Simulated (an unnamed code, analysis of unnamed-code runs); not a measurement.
Computed results, one entry a study. Some values are withheld and marked by numbers in brackets.

### Spin states of V_Al in AlP (F-43m)

The cell holds 63 atoms: 31 Al and 32 P. Cell: a = 11.014 Å, b = 11.014 Å, c = 11.014 Å, α = 90.0°, β = 90.0°, γ = 90.0°. It derives from AlP (space group F-43m). Nearest the centre at fractional (0.500, 0.500, 0.500): P8 at 2.44 Å, P53 at 2.44 Å, P46 at 2.44 Å, P31 at 2.45 Å, Al34 at 3.88 Å, Al19 at 3.88 Å, Al12 at 3.88 Å, Al51 at 3.88 Å.

- method: plane-wave PAW DFT, PBE; single point of a defect supercell from a chosen pattern of moments, total moment held (and 1 further level or step)
- program: the unnamed code and analysis of the unnamed code runs 0.2.0
- settings of one run: cutoff 420 eV, 1×1×1 k-mesh, smearing width 0.01 eV, host energy dense -647.222 eV/atom, host miss at planned k 0.0498589 eV/atom, planned k 1x1x1 Gamma-centred, pattern (1, 0, 0, 0), neighbours (7, 52, 45, 30), cell from the host's, relaxed in a run of its own
- cost: 6 runs, 93 s in all on 4 threads of Arm Neoverse V2, shared host (the runs of this entry)
- notes: The run is spin-polarised, with a total moment of 1.00 μB a cell (absolute 2.80). One k-point samples the zone, so gaps and level spacings can miss the band edges. Keep in mind: sampling at the zone centre alone can move energies of charged and open-shell states by tenths of an eV or more in cells of this size; PBE makes the gap too small and tends to spread out bound carriers.
- lowest total moment (PBE): [1]
- next total moment (PBE): 1 μB, 0.109 eV higher

Fill in the bracketed values.

[1] lowest total moment (PBE) (Al31P32 (V_Al)): 3 μB. Under PBE the 6 starts end in 2 distinct energies; a total of 3 μB lies lowest, 0.109 eV under 1 μB.

[Hosts, paths, dates, database ids (printed as entryN), source tags and the programs' standing remarks are cut or masked in the printed files.]
